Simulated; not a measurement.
**SrC2 (I4/mmm): from the cell to its phonons**

Wanted: phonon frequencies of SrC2 (I4/mmm) and what follows from them.

Calculated with an electronic-structure code; DFT LDA, scalar-relativistic, plane waves, PAW.

## (1) Set-up

The structure is tetragonal, space group I4/mmm (No. 139). The conventional cell has a = 4.114 Å, b = 4.114 Å, c = 6.766 Å, α = 90.00°, β = 90.00°, γ = 90.00°. Nearest to Sr lie 10 C at 2.79 to 2.97 Å. Nearest to C lie 1 C at 1.19 Å and 5 Sr at 2.79 to 2.97 Å. Farther neighbours are not listed.

## (2) Coarse relaxation

The start is far from rest, so a relaxation with loose tolerances brings it close first.

File input.yaml:

```yaml
crystal:
  lattice:
    - [-2.05715, 2.05715, 3.383]
    - [2.05715, -2.05715, 3.383]
    - [2.05715, 2.05715, -3.383]
  atoms:
    - { symbol: Sr, position: [0.0, 0.0, 0.0] }
    - { symbol: C, position: [0.412, 0.412, 0.0] }
    - { symbol: C, position: [0.588, 0.588, 0.0] }
kpoints:
  mp_grid: { grid: [6, 6, 6] }
hamiltonian:
  xc: lda
scf:
  occupations: { method: gaussian, width: 0.1 }
output:
  forces: true
  stress: true
  eigenvalues: true
relax:
  adjacent_minimum: "off"
  f_tol: 0.05
  max_steps: 80
  cell: { stress_tol: 0.5 }
```

Run with:

```
dft run input.yaml --threads 4 --pin off --max-ram 7168MiB --backend cpu --events-out ev --progress --plain --runs-dir out
```

Numbers of over 12 decimals in the logs are rounded to 6 here.

The log of the run:

```text
The last accepted step is kept in <dir> (removed where the run ends without a failure and the disk answers)
Engine: dft, aarch64-unknown-linux-gnu
Pseudopotentials: kind: paw
Pseudopotential: Sr, paw, valence charge 10, recommended cutoff 420 eV (normal), Sr.paw
Pseudopotential: C, paw, valence charge 4, recommended cutoff 420 eV (normal), C.paw
Functional definition: SPW92
  exchange = slater_x
[...]
F+E_penalty+E_count = -3929.94229581 eV   max|allowed force component| = 2.280e-3 eV/Å   (the final SCF, on the basis selected at the relaxed cell)
  cell:  # Å, volume = 53.3792 Å³
    - [-1.997766, 1.997766, 3.343665]
    - [1.997766, -1.997766, 3.343665]
    - [1.997766, 1.997766, -3.343665]
  atoms:
    - { symbol: Sr, position: [0, 0, 0] }
    - { symbol: C, position: [0.406410, 0.406410, 0] }
    - { symbol: C, position: [0.593590, 0.593590, 0] }
[key lines of the parts left out:]
SCF converged after 6 iterations
Free energy (F): -3929.942296 eV
Fermi energy:    5.716898 eV
P = ⅓ Tr σ = -0.1389 GPa (-1.389 kbar)
```

Wall time 2.8 s (4 threads of Arm Neoverse V1, shared host); peak memory 0.31 GiB.

The steps of the relaxation:

```csv
step,energy less that of the first step (eV),largest force component (eV/Å),pressure (GPa),volume (Å³)
1,0.0000,6.0079,2.48,57.27
2,-0.1691,0.3824,6.08,49.62
3,-0.2297,0.4148,0.72,53.26
4,-0.2314,0.0896,0.15,53.36
5,-0.2315,0.0017,-0.01,53.38
6*,-0.2273,0.0023,-0.14,53.38
```

Relaxation steps marked * repeat the geometry before them on a plane-wave basis chosen anew for their cell, so energy and pressure can jump there.

Forces are held to the 16 operations that the run works with; a distortion that breaks them can't arise in this run.

```csv
"conventional cell, symmetrised",before,after,change
a (Å),4.114,3.996,-2.9 %
b (Å),4.114,3.996,-2.9 %
c (Å),6.766,6.687,-1.2 %
volume (Å³/atom),19.09,17.79,-6.8 %
```

The atoms that moved most (Å, as changes of fractional coordinates times the final cell):

```csv
atom,dx,dy,dz,length
C2,0.000,0.000,-0.037,0.037
C3,0.000,0.000,0.037,0.037
```

The relaxed structure:

```xyz
3
Lattice="-1.9978 1.9978 3.3437 1.9978 -1.9978 3.3437 1.9978 1.9978 -3.3437" Properties=species:S:1:pos:R:3 pbc="T T T"
Sr    0.0000    0.0000    0.0000
C     0.0000    0.0000    2.7178
C     0.0000    0.0000    3.9695
```

Numbers from this step:

- pressure: -0.1389 GPa
- gap on the k-mesh: 1.303 eV
- volume per atom: 17.79 Å³
- direct gap on mesh: 2.169 eV

In this step the volume went from 19.09 to 17.79 Å³/atom.

## (3) Relaxation

The cell and atoms are relaxed, since residual forces and stress would shift the frequencies.

File input.yaml:

```yaml
crystal:
  lattice:
    - [-1.9977661671, 1.9977661671, 3.343665201]
    - [1.9977661671, -1.9977661671, 3.343665201]
    - [1.9977661671, 1.9977661671, -3.343665201]
  atoms:
    - { symbol: Sr, position: [0.0, 0.0, 0.0] }
    - { symbol: C, position: [0.4064097506, 0.4064097506, 0.0] }
    - { symbol: C, position: [0.5935902494, 0.5935902494, 0.0] }
kpoints:
  mp_grid: { grid: [10, 10, 10] }
hamiltonian:
  xc: lda
scf:
  occupations: { method: gaussian, width: 0.02 }
output:
  forces: true
  stress: true
  eigenvalues: true
  write_density: true
  write_potential: true
  elf: true
  volumetric_format: npy
relax:
  adjacent_minimum: "off"
  f_tol: 0.005
  max_steps: 80
  cell: { stress_tol: 0.05 }
```

The log of the run:

```text
[...]
Crystal: 3 atoms, lattice volume = 53.379 Å³
Basis set: ecut = 420 eV, 1039 PW (Γ)
Bands: 13, of which v1, the nominal top of the filled ones, is band 9 counted from 1 (8 counted from 0)
Symmetry: 16 space group operations
[...]
k-points: 102 of 1000
[...]
SCF iter   1: F=—  HF=-3929.949236 eV  |F-HF|=—  |Δ(HF+E_count)|=         —  Δρ=6.42e-3  dr2=1.91e-2  ethr=1.77e-3  ⟨swp⟩=7.9  Hψ=9815  notcnv=0
[...]
SCF iter   6: F=-3929.942376 eV  HF=-3929.942376 eV  |F-HF|=1.36e-9  |Δ(HF+E_count)|=   2.12e-8  Δρ=1.80e-6  dr2=1.80e-9  ethr=3.87e-10  ⟨swp⟩=8.1  Hψ=9463  notcnv=0
SCF 1 converged in 6 iterations: F = -3929.942376 eV  dr2 = 1.80e-9
[...]
relax step   1: F+E_penalty+E_count = -3929.94237607 eV  Δ(F+E_penalty+E_count) = +0.000e0 eV  max|allowed force component| = 2.446e-3 eV/Å  Δτ_max = 0.0000 Å  P = -0.139 GPa  Ω = 53.379 Å³  (6 SCF iters, dr2 threshold 1.00e-7 eV, accepted)
Crystal: 3 atoms, lattice volume = 53.059 Å³
[...]
SCF iter   6: F=-3929.942777 eV  HF=-3929.942777 eV  |F-HF|=4.09e-12  |Δ(HF+E_count)|=  6.05e-11  Δρ=1.37e-7  dr2=8.07e-12  ethr=1.21e-12  ⟨swp⟩=5.9  Hψ=7160  notcnv=0
SCF 2 converged in 6 iterations: F = -3929.942777 eV  dr2 = 8.07e-12
relax step   2: F+E_penalty+E_count = -3929.94277713 eV  Δ(F+E_penalty+E_count) = -4.011e-4 eV  max|allowed force component| = 2.001e-2 eV/Å  Δτ_max = 0.0009 Å  P = +0.201 GPa  Ω = 53.059 Å³  energy of the carried Pulay correction = +4.744e-4 eV  (6 SCF iters, rejected (line search))
Crystal: 3 atoms, lattice volume = 53.251 Å³
[...]
SCF iter   6: F=-3929.942625 eV  HF=-3929.942625 eV  |F-HF|=1.82e-12  |Δ(HF+E_count)|=  1.73e-11  Δρ=8.94e-8  dr2=3.65e-12  ethr=1.00e-12  ⟨swp⟩=7.1  Hψ=6358  notcnv=0
SCF 3 converged in 6 iterations: F = -3929.942625 eV  dr2 = 3.65e-12
relax step   3: F+E_penalty+E_count = -3929.94262515 eV  Δ(F+E_penalty+E_count) = -2.491e-4 eV  max|allowed force component| = 2.201e-3 eV/Å  Δτ_max = 0.0003 Å  P = -0.002 GPa  Ω = 53.251 Å³  energy of the carried Pulay correction = +1.900e-4 eV  (6 SCF iters, accepted)
[...]
SCF iter   1: F=—  HF=-3929.942413 eV  |F-HF|=—  |Δ(HF+E_count)|=         —  Δρ=1.08e-5  dr2=1.12e-8  ethr=2.13e-6  ⟨swp⟩=4.5  Hψ=13942  notcnv=0
eigensolver tolerance schedule: the retry pair's looser diagonalisation over-reported the residual by 34146.41 of it (diagonalisation noise at an unbounded share of the residual, at the tolerance the schedule requests for it); recorded, not acted on — ethr = c·dr2/N_el stays at c = 1.0e-1
[...]
SCF iter   2: F=—  HF=-3929.942412 eV  |F-HF|=—  |Δ(HF+E_count)|=   8.01e-7  Δρ=5.03e-6  dr2=2.21e-9  ethr=6.24e-11  ⟨swp⟩=3.9  Hψ=3448  notcnv=0
[...]
SCF iter   8: F=-3929.942412 eV  HF=-3929.942412 eV  |F-HF|=0.00e0  |Δ(HF+E_count)|=  1.82e-12  Δρ=1.18e-9  dr2=1.13e-15  ethr=1.00e-12  ⟨swp⟩=4.0  Hψ=4883  notcnv=0
SCF 4 converged in 8 iterations: F = -3929.942412 eV  dr2 = 1.13e-15
relax step   4: F+E_penalty+E_count = -3929.94241220 eV  Δ(F+E_penalty+E_count) = +2.129e-4 eV  max|allowed force component| = 1.990e-3 eV/Å  Δτ_max = 0.0000 Å  P = -0.007 GPa  Ω = 53.251 Å³  stress off target by 8.82e-3 GPa  SCF on the basis re-selected at this cell (its energy is not comparable with the rows above)  (8 SCF iters)
[...]
SCF converged after 8 iterations
Free energy (F): -3929.942412 eV
[...]
Internal energy: -3929.942412 eV  (E = F + TS)
E sigma→0 (E₀):  -3929.942412 eV
Fermi energy:    5.747795 eV
[...]
--- Forces (eV/Å), atoms counted from 1 ---
  atom   1  Sr    -0.00000000     0.00000000     0.00000000
  atom   2  C      0.00000000     0.00000000     0.00198984
  atom   3  C      0.00000000     0.00000000    -0.00198984
  max |Σ_I F_I| component: 1.53e-16 eV/Å
--- Stress (GPa, compression-positive) ---
       -0.008815      -0.000000       0.000000
       -0.000000      -0.008815      -0.000000
        0.000000      -0.000000      -0.004222
  P = ⅓ Tr σ = -0.0073 GPa (-0.073 kbar)
--- Band table (eV; the first three rows and the last of 102) ---
  k-point 0: bands = [... 5 lower, 2.7284, 2.9187, 4.2015, 4.2015, 8.4337, 8.4337, 9.5294, 10.6609]
  k-point 1: bands = [... 5 lower, 2.6839, 2.8262, 3.9790, 4.1339, 8.1426, 8.8459, 9.9255, 11.0267]
  k-point 2: bands = [... 5 lower, 2.5289, 2.6452, 3.8227, 4.0062, 7.5234, 9.9254, 10.9800, 11.5839]
  k-point 101: bands = [... 5 lower, 1.4835, 3.8231, 3.8231, 5.0770, 8.2323, 11.3451, 11.9899, 11.9899]
--- Relaxed structure (3 steps of the walk, 2 accepted, 1 SCFs on fresh bases) ---
[...]
cell:  # Å, volume = 53.2505 Å³
    - [-1.995811, 1.995811, 3.342144]
    - [1.995811, -1.995811, 3.342144]
    - [1.995811, 1.995811, -3.342144]
  atoms:
    - { symbol: Sr, position: [0, 0, 0] }
    - { symbol: C, position: [0.406371, 0.406371, 0] }
    - { symbol: C, position: [0.593629, 0.593629, 0] }
```

Run time: 5.2 s. Hardware: 4 threads; peak memory 0.38 GiB; 19 s of CPU time.

Little changed from the start: no atom moved by 0.005 Å and no cell edge by 0.1 %.

This step gave:

* pressure: -0.007284 GPa
* gap on the k-mesh: 1.270 eV
* volume per atom: 17.75 Å³
* direct gap on mesh: 2.162 eV

Valence density in the ac plane of the conventional cell at fractional y = 0.000, with atoms of Sr and C within 0.2 Å of it. It is the smooth field of the valence electrons, not physical close to the nuclei.

Ten even steps from '0' (0.0 e/Å³) to '9' (2.7 e/Å³), each cell a mean:
```
79720000001489
97410000000268
43100000000124
11000000000001
00000000000000
11000000000001
32100000000012
64200000000135
65310000000146
75310000000246
96310000000248
96310000000248
86310000000247
65310000000246
75210000000136
43100000000123
11000000000011
00000000000000
00000000000000
32100000000012
76310000000147
99620000001379
59830000001597
```
Columns run along a (4.0 Å), rows up along c (6.7 Å), edges of the conventional cell, whose origin can differ from the input's. Atoms in or near the plane, at fractional coordinates: Sr at (0.00, 0.00), C at (0.00, 0.41), C at (0.00, 0.59).

Electrostatic potential energy in the ac plane of the conventional cell at fractional y = 0.000, with atoms of Sr and C within 0.2 Å of it. With pseudopotentials it is smooth inside the atoms' cores, unlike the true potential.

Ten even steps from '0' (-89 eV) to '9' (10 eV), each cell a mean:
```
00379999998610
13689999999751
67899999999886
89999999999998
99999999999999
99999999999999
89999999999999
57999999999986
14799999999962
14799999999962
46899999999975
57999999999986
24899999999963
03799999999962
35899999999974
78999999999998
99999999999999
99999999999999
99999999999999
78899999999988
35789999999864
01489999998730
00279999998610
```
Columns run along a (4.0 Å; values clipped at the 3rd and 97th percentile), rows up along c (6.7 Å), edges of the conventional cell, whose origin can differ from the input's. Atoms in or near the plane, at fractional coordinates: Sr at (0.00, 0.00), C at (0.00, 0.41), C at (0.00, 0.59).

ELF in the ac plane of the conventional cell at fractional y = 0.000, with atoms of Sr and C within 0.2 Å of it. It is the smooth field of the valence electrons, not physical close to the nuclei.

Values, 23 rows by 14 columns, each cell a mean:
```
0.30 0.61 0.83 0.74 0.30 0.05 0.03 0.03 0.03 0.10 0.50 0.82 0.79 0.47
0.73 0.80 0.81 0.58 0.18 0.04 0.03 0.03 0.03 0.06 0.33 0.72 0.83 0.77
0.79 0.74 0.59 0.31 0.08 0.02 0.02 0.03 0.02 0.03 0.13 0.43 0.67 0.77
0.39 0.33 0.22 0.09 0.03 0.02 0.02 0.02 0.02 0.02 0.04 0.12 0.26 0.38
0.28 0.26 0.21 0.13 0.06 0.03 0.02 0.02 0.02 0.04 0.09 0.17 0.23 0.27
0.74 0.70 0.63 0.46 0.21 0.07 0.03 0.02 0.04 0.12 0.33 0.55 0.66 0.72
0.94 0.92 0.88 0.75 0.44 0.16 0.04 0.02 0.07 0.26 0.59 0.81 0.90 0.94
0.82 0.86 0.87 0.79 0.57 0.24 0.05 0.03 0.11 0.37 0.69 0.83 0.86 0.84
0.30 0.52 0.72 0.73 0.57 0.28 0.07 0.03 0.13 0.39 0.66 0.74 0.65 0.41
0.24 0.45 0.66 0.67 0.53 0.27 0.07 0.04 0.13 0.37 0.61 0.70 0.60 0.34
0.69 0.73 0.75 0.67 0.50 0.26 0.07 0.04 0.13 0.36 0.59 0.72 0.76 0.72
0.83 0.83 0.79 0.68 0.50 0.25 0.07 0.04 0.13 0.36 0.59 0.73 0.80 0.83
0.41 0.56 0.70 0.67 0.51 0.26 0.07 0.04 0.13 0.37 0.60 0.69 0.65 0.48
0.18 0.43 0.68 0.70 0.55 0.27 0.07 0.04 0.13 0.39 0.64 0.71 0.60 0.29
0.62 0.72 0.80 0.77 0.57 0.27 0.06 0.03 0.12 0.39 0.69 0.80 0.79 0.68
0.93 0.92 0.89 0.79 0.52 0.21 0.05 0.03 0.08 0.31 0.66 0.85 0.91 0.93
0.88 0.85 0.78 0.61 0.32 0.11 0.03 0.02 0.05 0.17 0.44 0.70 0.81 0.87
0.45 0.43 0.36 0.25 0.12 0.05 0.02 0.02 0.03 0.06 0.16 0.30 0.39 0.44
0.24 0.21 0.14 0.07 0.03 0.02 0.02 0.02 0.02 0.02 0.04 0.10 0.17 0.22
0.68 0.60 0.42 0.17 0.04 0.02 0.02 0.03 0.02 0.02 0.09 0.29 0.51 0.65
0.81 0.82 0.76 0.47 0.12 0.03 0.03 0.03 0.02 0.05 0.26 0.62 0.79 0.81
0.49 0.72 0.84 0.70 0.24 0.04 0.03 0.03 0.03 0.09 0.45 0.79 0.81 0.61
0.10 0.50 0.83 0.77 0.33 0.06 0.03 0.03 0.03 0.12 0.55 0.83 0.74 0.29
```
Columns run along a (4.0 Å), rows up along c (6.7 Å), edges of the conventional cell, whose origin can differ from the input's. Atoms in or near the plane, at fractional coordinates: Sr at (0.00, 0.00), C at (0.00, 0.41), C at (0.00, 0.59).

In this step the volume went from 17.79 to 17.75 Å³/atom.

## (4) Relaxing to small forces for the phonons

Phonons need a cell at rest on their own settings, so the relaxation is repeated with tight tolerances on forces and stress, using the mesh and the filling of the phonon run that follows.

File input.yaml:

```yaml
crystal:
  lattice:
    - [-1.9958105548, 1.9958105548, 3.342144189]
    - [1.9958105548, -1.9958105548, 3.342144189]
    - [1.9958105548, 1.9958105548, -3.342144189]
  atoms:
    - { symbol: Sr, position: [0.0, 0.0, 0.0] }
    - { symbol: C, position: [0.4063705404, 0.4063705404, 0.0] }
    - { symbol: C, position: [0.5936294596, 0.5936294596, 0.0] }
kpoints:
  mp_grid: { grid: [12, 12, 12] }
hamiltonian:
  xc: lda
scf:
  occupations: { method: fixed }
output:
  forces: true
  stress: true
  eigenvalues: true
relax:
  adjacent_minimum: "off"
  f_tol: 0.001
  max_steps: 60
  cell: { stress_tol: 0.01 }
```

The log of the run:

```text
[...]
Crystal: 3 atoms, lattice volume = 53.251 Å³
Basis set: ecut = 420 eV, 1039 PW (Γ)
Bands: 13, of which v1, the nominal top of the filled ones, is band 9 counted from 1 (8 counted from 0)
Symmetry: 16 space group operations
[...]
k-points: 163 of 1728
[...]
--- Relaxed structure (3 steps of the walk, 2 accepted, 1 SCFs on fresh bases) ---
[...]
cell:  # Å, volume = 53.2453 Å³
    - [-1.995710, 1.995710, 3.342158]
    - [1.995710, -1.995710, 3.342158]
    - [1.995710, 1.995710, -3.342158]
  atoms:
    - { symbol: Sr, position: [0, 0, 0] }
    - { symbol: C, position: [0.406373, 0.406373, 0] }
    - { symbol: C, position: [0.593627, 0.593627, 0] }
[key lines of the parts left out:]
SCF converged after 7 iterations
Free energy (F): -3929.942418 eV
Fermi energy:    5.107370 eV
P = ⅓ Tr σ = -0.0003 GPa (-0.003 kbar)
```

Elapsed: 7.6 s, on 4 threads; peak memory 0.41 GiB.

Little changed from the start: no atom moved by 0.005 Å and no cell edge by 0.1 %.

Numbers from this step:

```
pressure          : -2.51e-4 GPa
gap on the k-mesh : 1.276 eV
```

The largest force component left is 0.0040 meV/Å and the pressure is 0.000 GPa, within the tolerances set. The cell now holds 17.75 Å³/atom.

[end of part 1 of 3]

[Logs are printed without paths, hosts, clocks, repeated set-up lines and the standing remarks that a program may print on its own settings, such as how far it seeks lower states.]

[Hosts, paths, dates, database ids (printed as entryN), source tags and the programs' standing remarks are cut or masked in the printed files.]
